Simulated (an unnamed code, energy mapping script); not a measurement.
## EuO in the rock-salt structure: energy mapping under PBEsol+U (7.8 eV) (isotropic strain to volume × 1.03)

Wanted: the magnetic order of EuO in the rock-salt structure, its couplings and an estimate of its ordering temperature, by PBEsol+U (7.8 eV).

Program: the unnamed code. Level of theory: PBEsol with U = 7.8 eV on Eu f; plane waves, collinear spin, no spin–orbit coupling. Results are calculated unless marked as measured.

### Step 1. The structure

It takes space group Fm-3m (No. 225, cubic). Conventional cell: a = 5.236 Å, b = 5.236 Å, c = 5.236 Å, α = 90.00°, β = 90.00°, γ = 90.00°. Nearest to Eu lie 6 O at 2.62 Å. Nearest to O lie 6 Eu at 2.62 Å. rocksalt prototype, lattice guessed from radii. Farther neighbours and most contacts between anions are not listed.

Structure file:

```cif
data_structure
_symmetry_space_group_name_H-M 'Fm-3m'
_symmetry_Int_Tables_number 225
_cell_length_a 5.2365
_cell_length_b 5.2365
_cell_length_c 5.2365
_cell_angle_alpha 90.000
_cell_angle_beta 90.000
_cell_angle_gamma 90.000
_cell_volume 143.59
loop_
_atom_site_label
_atom_site_type_symbol
_atom_site_symmetry_multiplicity
_atom_site_Wyckoff_symbol
_atom_site_fract_x
_atom_site_fract_y
_atom_site_fract_z
_atom_site_occupancy
Eu1 Eu 4 a 0.00000 0.00000 0.00000 1
O1 O 4 b 0.50000 0.00000 0.00000 1
```

This cell was built for the study (rocksalt prototype, lattice guessed from radii), not taken from an experiment; the compound need not form in this structure.

The parent cell was relaxed beforehand in the unnamed code under PBE with U = 6.9 eV on Eu f, from parallel moments.

This cell differs from the relaxed one by: isotropic strain to volume × 1.03. Atoms follow the cell and are not relaxed.

A Hubbard U penalises fractional filling of the shell. It raises the cost of virtual hops to the neighbours, so couplings that rest on such hops usually weaken.

### Step 2. Parallel start in cell A (4 atoms)

The parallel order is the zero of energy for this cell and mesh.

input.yaml

```yaml
crystal:
  lattice:
    - [0.0, -2.6182305774, -2.6182305774]
    - [0.0, 2.6182305774, -2.6182305774]
    - [5.2364611548, 0.0, 0.0]
  atoms:
    - { symbol: Eu, position: [0.5, 0.5, 0.5], spin: 7.0 }
    - { symbol: Eu, position: [0.0, 0.0, 0.0], spin: 7.0 }
    - { symbol: O, position: [0.5, 0.5, 0.0] }
    - { symbol: O, position: [0.0, 0.0, 0.5] }
magnetization:
  spin_polarized: true
kpoints:
  mp_grid: { grid: [7, 7, 5] }
hamiltonian:
  xc: pbesol
  hubbard: { sites: [{ species: Eu, l: f, u_eff: 7.8 }] }
scf:
  occupations: { method: fermi_dirac, width: 0.04 }
output:
  eigenvalues: true
```

The run is started by

```sh
dft run input.yaml --threads 1 --pin off --max-ram 3072MiB --backend cpu --events-out ev --progress --plain --runs-dir out
```

Numbers of over 12 decimals in the logs are rounded to 6 here.

The log of the run:

```text
Eu: projections on atomic orbitals take those of the free atom [Kr 4d10] 4f7 5s2 5p6 5d0 6s2, of charge +0.00 (hamiltonian.pseudopotentials.projection_atoms); the dataset's partial waves leave at most 1.0e-3 of an orbital's norm unspanned inside its sphere
O: projections on atomic orbitals take those of the free atom [He] 2s2 2p4, of charge +0.00 (hamiltonian.pseudopotentials.projection_atoms); the dataset's partial waves leave at most 1.9e-8 of an orbital's norm unspanned inside its sphere
Engine: dft, aarch64-unknown-linux-gnu
Pseudopotentials: kind: paw
Pseudopotential: Eu, paw, valence charge 17, recommended cutoff 420 eV (normal), Eu.paw
Pseudopotential: O, paw, valence charge 6, recommended cutoff 420 eV (normal), O.paw
Functional definition: PBEsol
  exchange = pbesol_x
  correlation = pbesol_c
Crystal: 4 atoms, lattice volume = 71.793 Å³
Basis set: ecut = 420 eV, 1417 PW (Γ)
Bands: 39, of which v1, the nominal top of the filled ones, is band 23 counted from 1 (22 counted from 0)
Symmetry: 32 space group operations
Space group: Fm-3m (ITA 225), of the structure as read, at distance tolerance 4.2e-5 Å
Magnetic group: BNS 225.116 (UNI 1618), of the structure as read, at distance tolerance 4.2e-5 Å
k-points: 30 of 245
Non-local potential: Eu, projectors of the file, l = 0: 3, l = 1: 2, l = 2: 2, l = 3: 3
Non-local potential: O, projectors of the file, l = 0: 2, l = 1: 2, l = 2: 1
PAW form: soft (Blöchl's): semilocal exchange-correlation on the pseudo side does not see the compensation charge
PAW frozen core: Eu, regenerated for the run's functional, and the local potential with it (the file was generated under x = pbe(κ = 0.804, μ = 0.219515), c = pbe(β = 0.066725))
PAW frozen core: O, regenerated for the run's functional, and the local potential with it (the file was generated under x = pbe(κ = 0.804, μ = 0.219515), c = pbe(β = 0.066725))
PAW one-centre angular grid: Eu, 590 points (default); XC on 64 Gauss nodes
PAW one-centre angular grid: O, 110 points (default); XC on 64 Gauss nodes
Initial density: superposition of atomic densities (chi_scale 0.1, normalization cell)
Initial wavefunctions: pseudopotential atomic-orbital guess
Functional: x = pbesol(κ = 0.804, μ = 0.123457), c = pbesol(β = 0.046)
SCF iter   1: F=—  HF=-18453.761388 eV  |F-HF|=—  |Δ(HF+E_count)|=         —  Δρ=8.23e-2 (↑8.23e-2 ↓6.58e-2)  dr2=1.22e1  dr2_m=1.06e0  M=14.000 μB ∫|m|=14.135 μB  β_m=0.30  ethr=3.10e-3  ⟨swp⟩=5.4  Hψ=8836  notcnv=0  defer=9
preconditioner: auto → Resta (q_TF=auto, 2.533 Å⁻¹)  ε∞=4.1  [insulator: Δε(μ)=0.234 eV  Ē_g=16.201 eV  σ=0.040 eV  W_gap=0.52  n_scr=20 (ndim 8)  ℏωp=28.4 eV  f_vac=0.000  D(μ)=0.16/eV (n_scr^D=0)  ε∞_Penn≈4.1]
spin=Collinear: Resta preconditioning applied to the charge; magnetization (m = ρ↑ − ρ↓) channel mixes plain (no charge-response kernel on spin).
SCF iter   2: F=—  HF=-18453.253613 eV  |F-HF|=—  |Δ(HF+E_count)|=   5.08e-1  Δρ=4.49e-2 (↑4.49e-2 ↓3.18e-2)  dr2=2.32e0  dr2_m=4.76e-1  M=14.000 μB ∫|m|=14.233 μB  β_m=0.40  ethr=3.10e-3  ⟨swp⟩=3.1  Hψ=5439  notcnv=0
SCF iter   3: F=—  HF=-18454.957121 eV  |F-HF|=—  |Δ(HF+E_count)|=    1.70e0  Δρ=2.30e-2 (↑2.30e-2 ↓1.46e-2)  dr2=5.08e-1  dr2_m=1.02e-1  M=14.000 μB ∫|m|=14.300 μB  β_m=0.68  ethr=3.10e-3  ⟨swp⟩=3.3  Hψ=5426  notcnv=0
SCF iter   4: F=—  HF=-18455.706400 eV  |F-HF|=—  |Δ(HF+E_count)|=   7.49e-1  Δρ=3.25e-3 (↑3.25e-3 ↓2.59e-3)  dr2=1.99e-2  dr2_m=1.41e-3  M=14.000 μB ∫|m|=14.365 μB  β_m=0.64  ethr=1.10e-3  ⟨swp⟩=3.3  Hψ=5316  notcnv=0
SCF iter   5: F=—  HF=-18455.735626 eV  |F-HF|=—  |Δ(HF+E_count)|=   2.92e-2  Δρ=4.03e-3 (↑4.03e-3 ↓1.89e-3)  dr2=1.27e-2  dr2_m=2.63e-3  M=14.000 μB ∫|m|=14.367 μB  β_m=0.67  ethr=4.33e-5  ⟨swp⟩=3.7  Hψ=5651  notcnv=0  defer=2
SCF iter   6: F=—  HF=-18455.745768 eV  |F-HF|=—  |Δ(HF+E_count)|=   1.01e-2  Δρ=1.41e-3 (↑1.41e-3 ↓8.84e-4)  dr2=2.15e-3  dr2_m=3.16e-4  M=14.000 μB ∫|m|=14.376 μB  β_m=0.84  ethr=2.76e-5  ⟨swp⟩=3.0  Hψ=4538  notcnv=0
SCF iter   7: F=—  HF=-18455.750555 eV  |F-HF|=—  |Δ(HF+E_count)|=   4.79e-3  Δρ=7.77e-4 (↑7.77e-4 ↓3.01e-4)  dr2=3.92e-4  dr2_m=1.18e-4  M=14.000 μB ∫|m|=14.389 μB  β_m=0.92  ethr=4.67e-6  ⟨swp⟩=2.8  Hψ=4379  notcnv=0
SCF iter   8: F=—  HF=-18455.751071 eV  |F-HF|=—  |Δ(HF+E_count)|=   5.16e-4  Δρ=9.37e-5 (↑9.37e-5 ↓6.41e-5)  dr2=2.91e-6  dr2_m=3.42e-6  M=14.000 μB ∫|m|=14.397 μB  β_m=0.96  ethr=8.53e-7  ⟨swp⟩=2.4  Hψ=4334  notcnv=0
SCF iter   9: F=—  HF=-18450.925663 eV  |F-HF|=—  |Δ(HF+E_count)|=         —  Δρ=7.42e-2 (↑7.42e-2 ↓6.60e-3)  dr2=3.11e0  dr2_m=9.63e-1  M=13.243 μB ∫|m|=13.488 μB  β_m=0.96  ethr=6.33e-9  ⟨swp⟩=2.6  Hψ=4152  notcnv=0
Mixer restart at iter 9: flushing history
SCF iter  10: F=—  HF=-18453.072449 eV  |F-HF|=—  |Δ(HF+E_count)|=    2.15e0  Δρ=1.68e-2 (↑1.68e-2 ↓9.97e-3)  dr2=2.71e-1  dr2_m=2.57e-2  M=13.095 μB ∫|m|=13.360 μB  β_m=0.84  ethr=6.33e-9  ⟨swp⟩=9.3  Hψ=16681  notcnv=1
SCF iter  11: F=—  HF=-18451.583107 eV  |F-HF|=—  |Δ(HF+E_count)|=    1.49e0  Δρ=3.63e-2 (↑3.63e-2 ↓5.45e-3)  dr2=1.00e0  dr2_m=1.92e-1  M=12.911 μB ∫|m|=13.104 μB  β_m=0.86  ethr=6.33e-9  ⟨swp⟩=7.1  Hψ=14246  notcnv=0
SCF iter  12: F=—  HF=-18451.422042 eV  |F-HF|=—  |Δ(HF+E_count)|=   1.61e-1  Δρ=2.17e-2 (↑2.17e-2 ↓1.07e-2)  dr2=4.24e-1  dr2_m=6.90e-2  M=12.749 μB ∫|m|=12.939 μB  β_m=0.61  ethr=6.33e-9  ⟨swp⟩=6.7  Hψ=13968  notcnv=0  defer=1
SCF iter  13: F=—  HF=-18451.297715 eV  |F-HF|=—  |Δ(HF+E_count)|=   1.24e-1  Δρ=2.05e-3 (↑1.83e-3 ↓2.05e-3)  dr2=9.11e-3  dr2_m=3.52e-4  M=12.760 μB ∫|m|=12.931 μB  β_m=0.80  ethr=6.33e-9  ⟨swp⟩=6.2  Hψ=12121  notcnv=0
SCF iter  14: F=—  HF=-18451.769122 eV  |F-HF|=—  |Δ(HF+E_count)|=   4.71e-1  Δρ=1.22e-2 (↑1.22e-2 ↓1.05e-3)  dr2=7.66e-2  dr2_m=2.61e-2  M=12.946 μB ∫|m|=13.156 μB  β_m=0.55  ethr=6.33e-9  ⟨swp⟩=5.0  Hψ=9047  notcnv=0  recentre
SCF iter  15: F=—  HF=-18451.991031 eV  |F-HF|=—  |Δ(HF+E_count)|=   2.22e-1  Δρ=6.23e-3 (↑6.23e-3 ↓8.02e-4)  dr2=1.88e-2  dr2_m=6.96e-3  M=13.016 μB ∫|m|=13.238 μB  β_m=0.75  ethr=6.33e-9  ⟨swp⟩=5.5  Hψ=10490  notcnv=0
SCF iter  16: F=—  HF=-18452.261188 eV  |F-HF|=—  |Δ(HF+E_count)|=   2.70e-1  Δρ=3.75e-3 (↑3.75e-3 ↓5.14e-4)  dr2=7.74e-3  dr2_m=2.49e-3  M=13.082 μB ∫|m|=13.329 μB  β_m=0.70  ethr=6.33e-9  ⟨swp⟩=5.8  Hψ=11259  notcnv=0
Error: SIGTERM received: cancelled by the caller after 16 completed SCF iterations
```

Run time: 64 s. Hardware: 1 thread of Arm Neoverse V2, shared host; peak memory 0.4 GiB.

In the SCF lines HF is the Harris–Foulkes energy and dr2 the Hartree energy of the density residual, in eV; the loop may stop once dr2 is under the threshold and the program's other checks hold. Hψ counts applications of the Hamiltonian.

The run was stopped unfinished when the time set aside for it ran out, so what it printed is not taken as a result.

### Step 3. Parallel start in cell B (4 atoms)

A new cell needs its own zero of energy.

input.yaml, the sections that differ from step 2:

```yaml
crystal:
  lattice:
    - [0.0, -2.6182305774, -2.6182305774]
    - [-2.6182305774, 0.0, -2.6182305774]
    - [2.6182305774, 2.6182305774, -5.2364611548]
  atoms:
    - { symbol: Eu, position: [0.5, 0.5, 0.5], spin: 7.0 }
    - { symbol: Eu, position: [0.0, 0.0, 0.0], spin: 7.0 }
    - { symbol: O, position: [0.75, 0.75, 0.75] }
    - { symbol: O, position: [0.25, 0.25, 0.25] }
kpoints:
  mp_grid: { grid: [8, 8, 8] }
# magnetization, hamiltonian, scf, output: as in step 2
```

The log of the run:

```text
Eu: projections on atomic orbitals take those of the free atom [Kr 4d10] 4f7 5s2 5p6 5d0 6s2, of charge +0.00 (hamiltonian.pseudopotentials.projection_atoms); the dataset's partial waves leave at most 1.0e-3 of an orbital's norm unspanned inside its sphere
O: projections on atomic orbitals take those of the free atom [He] 2s2 2p4, of charge +0.00 (hamiltonian.pseudopotentials.projection_atoms); the dataset's partial waves leave at most 1.9e-8 of an orbital's norm unspanned inside its sphere
Engine: dft, aarch64-unknown-linux-gnu
Pseudopotentials: kind: paw
Pseudopotential: Eu, paw, valence charge 17, recommended cutoff 420 eV (normal), Eu.paw
Pseudopotential: O, paw, valence charge 6, recommended cutoff 420 eV (normal), O.paw
Functional definition: PBEsol
  exchange = pbesol_x
  correlation = pbesol_c
Crystal: 4 atoms, lattice volume = 71.793 Å³
Basis set: ecut = 420 eV, 1425 PW (Γ)
Bands: 39, of which v1, the nominal top of the filled ones, is band 23 counted from 1 (22 counted from 0)
Symmetry: 24 space group operations
Space group: Fm-3m (ITA 225), of the structure as read, at distance tolerance 4.2e-5 Å
Magnetic group: BNS 225.116 (UNI 1618), of the structure as read, at distance tolerance 4.2e-5 Å
k-points: 65 of 512
Non-local potential: Eu, projectors of the file, l = 0: 3, l = 1: 2, l = 2: 2, l = 3: 3
Non-local potential: O, projectors of the file, l = 0: 2, l = 1: 2, l = 2: 1
PAW form: soft (Blöchl's): semilocal exchange-correlation on the pseudo side does not see the compensation charge
PAW frozen core: Eu, regenerated for the run's functional, and the local potential with it (the file was generated under x = pbe(κ = 0.804, μ = 0.219515), c = pbe(β = 0.066725))
PAW frozen core: O, regenerated for the run's functional, and the local potential with it (the file was generated under x = pbe(κ = 0.804, μ = 0.219515), c = pbe(β = 0.066725))
PAW one-centre angular grid: Eu, 590 points (default); XC on 64 Gauss nodes
PAW one-centre angular grid: O, 110 points (default); XC on 64 Gauss nodes
Initial density: superposition of atomic densities (chi_scale 0.1, normalization cell)
Initial wavefunctions: pseudopotential atomic-orbital guess
Functional: x = pbesol(κ = 0.804, μ = 0.123457), c = pbesol(β = 0.046)
SCF iter   1: F=—  HF=-18453.926636 eV  |F-HF|=—  |Δ(HF+E_count)|=         —  Δρ=8.22e-2 (↑8.22e-2 ↓6.56e-2)  dr2=1.21e1  dr2_m=1.05e0  M=14.000 μB ∫|m|=14.135 μB  β_m=0.30  ethr=3.10e-3  ⟨swp⟩=5.6  Hψ=19188  notcnv=0  defer=21
preconditioner: auto → Kerker (q_TF=auto, 2.533 Å⁻¹)  [metal: Δε(μ)=0.034 eV  Ē_g=16.207 eV  σ=0.040 eV  W_gap=0.20  n_scr=22 (ndim 8)  ℏωp=28.4 eV  f_vac=0.000  D(μ)=0.18/eV (n_scr^D=0)]
spin=Collinear: Kerker preconditioning applied to the charge; magnetization (m = ρ↑ − ρ↓) channel mixes plain (no charge-response kernel on spin).
SCF iter   2: F=—  HF=-18453.553484 eV  |F-HF|=—  |Δ(HF+E_count)|=   3.73e-1  Δρ=4.81e-2 (↑4.81e-2 ↓3.57e-2)  dr2=3.47e0  dr2_m=4.81e-1  M=14.000 μB ∫|m|=14.214 μB  β_m=0.45  ethr=3.10e-3  ⟨swp⟩=3.0  Hψ=11402  notcnv=0
preconditioner: auto → Resta (q_TF=auto, 2.533 Å⁻¹)  ε∞=4.2  [insulator: Δε(μ)=2.544 eV  Ē_g=15.857 eV  σ=0.040 eV  W_gap=0.86  n_scr=22 (ndim 8)  ℏωp=28.4 eV  f_vac=0.000  D(μ)=0.02/eV (n_scr^D=0)  ε∞_Penn≈4.2]
spin=Collinear: Resta preconditioning applied to the charge; magnetization (m = ρ↑ − ρ↓) channel mixes plain (no charge-response kernel on spin).
SCF iter   3: F=—  HF=-18455.276797 eV  |F-HF|=—  |Δ(HF+E_count)|=    1.72e0  Δρ=2.06e-2 (↑2.06e-2 ↓1.37e-2)  dr2=5.29e-1  dr2_m=6.33e-2  M=14.000 μB ∫|m|=14.301 μB  β_m=0.72  ethr=3.10e-3  ⟨swp⟩=3.4  Hψ=13214  notcnv=0  defer=3
SCF iter   4: F=—  HF=-18455.691975 eV  |F-HF|=—  |Δ(HF+E_count)|=   4.15e-1  Δρ=2.63e-3 (↑2.63e-3 ↓2.52e-3)  dr2=1.35e-2  dr2_m=1.43e-3  M=14.000 μB ∫|m|=14.359 μB  β_m=0.73  ethr=1.15e-3  ⟨swp⟩=3.6  Hψ=12141  notcnv=0  defer=2
SCF iter   5: F=—  HF=-18455.739597 eV  |F-HF|=—  |Δ(HF+E_count)|=   4.76e-2  Δρ=3.95e-3 (↑3.95e-3 ↓1.46e-3)  dr2=1.17e-2  dr2_m=2.39e-3  M=14.000 μB ∫|m|=14.366 μB  β_m=0.87  ethr=2.93e-5  ⟨swp⟩=3.5  Hψ=10406  notcnv=0  defer=4
SCF iter   6: F=—  HF=-18455.750295 eV  |F-HF|=—  |Δ(HF+E_count)|=   1.07e-2  Δρ=1.59e-3 (↑1.59e-3 ↓8.90e-4)  dr2=2.90e-3  dr2_m=1.76e-4  M=14.000 μB ∫|m|=14.382 μB  β_m=0.82  ethr=2.55e-5  ⟨swp⟩=3.0  Hψ=11431  notcnv=0  defer=1
SCF iter   7: F=—  HF=-18455.751147 eV  |F-HF|=—  |Δ(HF+E_count)|=   8.52e-4  Δρ=5.07e-4 (↑5.07e-4 ↓2.99e-4)  dr2=2.29e-4  dr2_m=2.91e-5  M=14.000 μB ∫|m|=14.390 μB  β_m=0.91  ethr=6.31e-6  ⟨swp⟩=2.0  Hψ=8447  notcnv=0
SCF iter   8: F=—  HF=-18455.751486 eV  |F-HF|=—  |Δ(HF+E_count)|=   3.38e-4  Δρ=2.01e-4 (↑2.01e-4 ↓8.61e-5)  dr2=3.07e-5  dr2_m=5.99e-6  M=14.000 μB ∫|m|=14.397 μB  β_m=0.95  ethr=4.97e-7  ⟨swp⟩=2.0  Hψ=6615  notcnv=0
SCF iter   9: F=—  HF=-18450.965890 eV  |F-HF|=—  |Δ(HF+E_count)|=         —  Δρ=7.37e-2 (↑7.37e-2 ↓6.13e-3)  dr2=3.09e0  dr2_m=9.40e-1  M=13.299 μB ∫|m|=13.540 μB  β_m=0.95  ethr=6.68e-8  ⟨swp⟩=2.5  Hψ=7419  notcnv=0
Mixer restart at iter 9: flushing history
SCF iter  10: F=—  HF=-18453.024827 eV  |F-HF|=—  |Δ(HF+E_count)|=    2.06e0  Δρ=1.57e-2 (↑1.57e-2 ↓9.83e-3)  dr2=2.50e-1  dr2_m=2.00e-2  M=13.163 μB ∫|m|=13.424 μB  β_m=0.84  ethr=6.68e-8  ⟨swp⟩=7.9  Hψ=32078  notcnv=0
Error: SIGTERM received: cancelled by the caller after 10 completed SCF iterations
```

The job ended after 64 s (1 thread; peak memory 0.56 GiB).

The run was stopped unfinished when the time set aside for it ran out, so what it printed is not taken as a result.

### Step 4. Order 3: parallel, cell C of 6 atoms

The parallel order again, as the reference for this cell.

input.yaml, the sections that differ from step 3:

```yaml
crystal:
  lattice:
    - [0.0, 2.6182305774, 2.6182305774]
    - [0.0, 2.6182305774, -2.6182305774]
    - [-7.8546917322, -2.6182305774, 0.0]
  atoms:
    - { symbol: Eu, position: [0.0, 0.0, 0.0], spin: 7.0 }
    - { symbol: Eu, position: [0.333333333, 0.333333333, 0.666666667], spin: 7.0 }
    - { symbol: Eu, position: [0.666666667, 0.666666667, 0.333333333], spin: 7.0 }
    - { symbol: O, position: [0.833333333, 0.833333333, 0.666666667] }
    - { symbol: O, position: [0.166666667, 0.166666667, 0.333333333] }
    - { symbol: O, position: [0.5, 0.5, 0.0] }
kpoints:
  mp_grid: { grid: [7, 7, 7] }
# magnetization, hamiltonian, scf, output: as in step 3
```

The log of the run:

```text
Eu: projections on atomic orbitals take those of the free atom [Kr 4d10] 4f7 5s2 5p6 5d0 6s2, of charge +0.00 (hamiltonian.pseudopotentials.projection_atoms); the dataset's partial waves leave at most 1.0e-3 of an orbital's norm unspanned inside its sphere
O: projections on atomic orbitals take those of the free atom [He] 2s2 2p4, of charge +0.00 (hamiltonian.pseudopotentials.projection_atoms); the dataset's partial waves leave at most 1.9e-8 of an orbital's norm unspanned inside its sphere
Engine: dft, aarch64-unknown-linux-gnu
Pseudopotentials: kind: paw
[...]
SCF iter   5: F=—  HF=-27683.607598 eV  |F-HF|=—  |Δ(HF+E_count)|=   7.81e-2  Δρ=4.17e-3 (↑4.17e-3 ↓1.53e-3)  dr2=1.95e-2  dr2_m=4.01e-3  M=21.000 μB ∫|m|=21.546 μB  β_m=0.86  ethr=3.09e-5  ⟨swp⟩=4.2  Hψ=10747  notcnv=0  defer=9
SCF iter   6: F=—  HF=-27683.623096 eV  |F-HF|=—  |Δ(HF+E_count)|=   1.55e-2  Δρ=1.43e-3 (↑1.43e-3 ↓8.56e-4)  dr2=3.60e-3  dr2_m=1.86e-4  M=21.000 μB ∫|m|=21.569 μB  β_m=0.85  ethr=2.82e-5  ⟨swp⟩=3.4  Hψ=10355  notcnv=0  defer=1
SCF iter   7: F=—  HF=-27683.625963 eV  |F-HF|=—  |Δ(HF+E_count)|=   2.87e-3  Δρ=5.76e-4 (↑5.76e-4 ↓3.23e-4)  dr2=3.82e-4  dr2_m=6.94e-5  M=21.000 μB ∫|m|=21.583 μB  β_m=0.93  ethr=5.21e-6  ⟨swp⟩=2.4  Hψ=7987  notcnv=0  defer=1
```

Wall time 65 s (1 thread); peak memory 0.68 GiB.

The run was stopped unfinished when the time set aside for it ran out, so what it printed is not taken as a result.

### Step 5. Mapping onto a Heisenberg model

Each energy difference is a sum of couplings weighted by the pairs that the order reverses. A few near shells are fitted to the differences by least squares. Energies are those extrapolated to zero occupation width, not the free energies F.

No pair of orders in one cell converged with its signs kept, so no coupling can be fitted.

### Step 6. What came out

| Property | Result |
| --- | --- |
| couplings | not obtained |

**Reading.** The runs did not converge or finish, so there are no energies to compare.

[Logs and program files are shortened in this print: banners, set-up blocks, solver, clock and traceback lines can be left out without a mark of their own.]

[Logs are printed without paths, hosts, clocks, repeated set-up lines and the standing remarks that a program may print on its own settings, such as how far it seeks lower states.]

[Hosts, paths, dates, database ids (printed as entryN), source tags and the programs' standing remarks are cut or masked in the printed files.]

[Where a cell is said to come from a database of computed structures, the database is the Materials Project.]
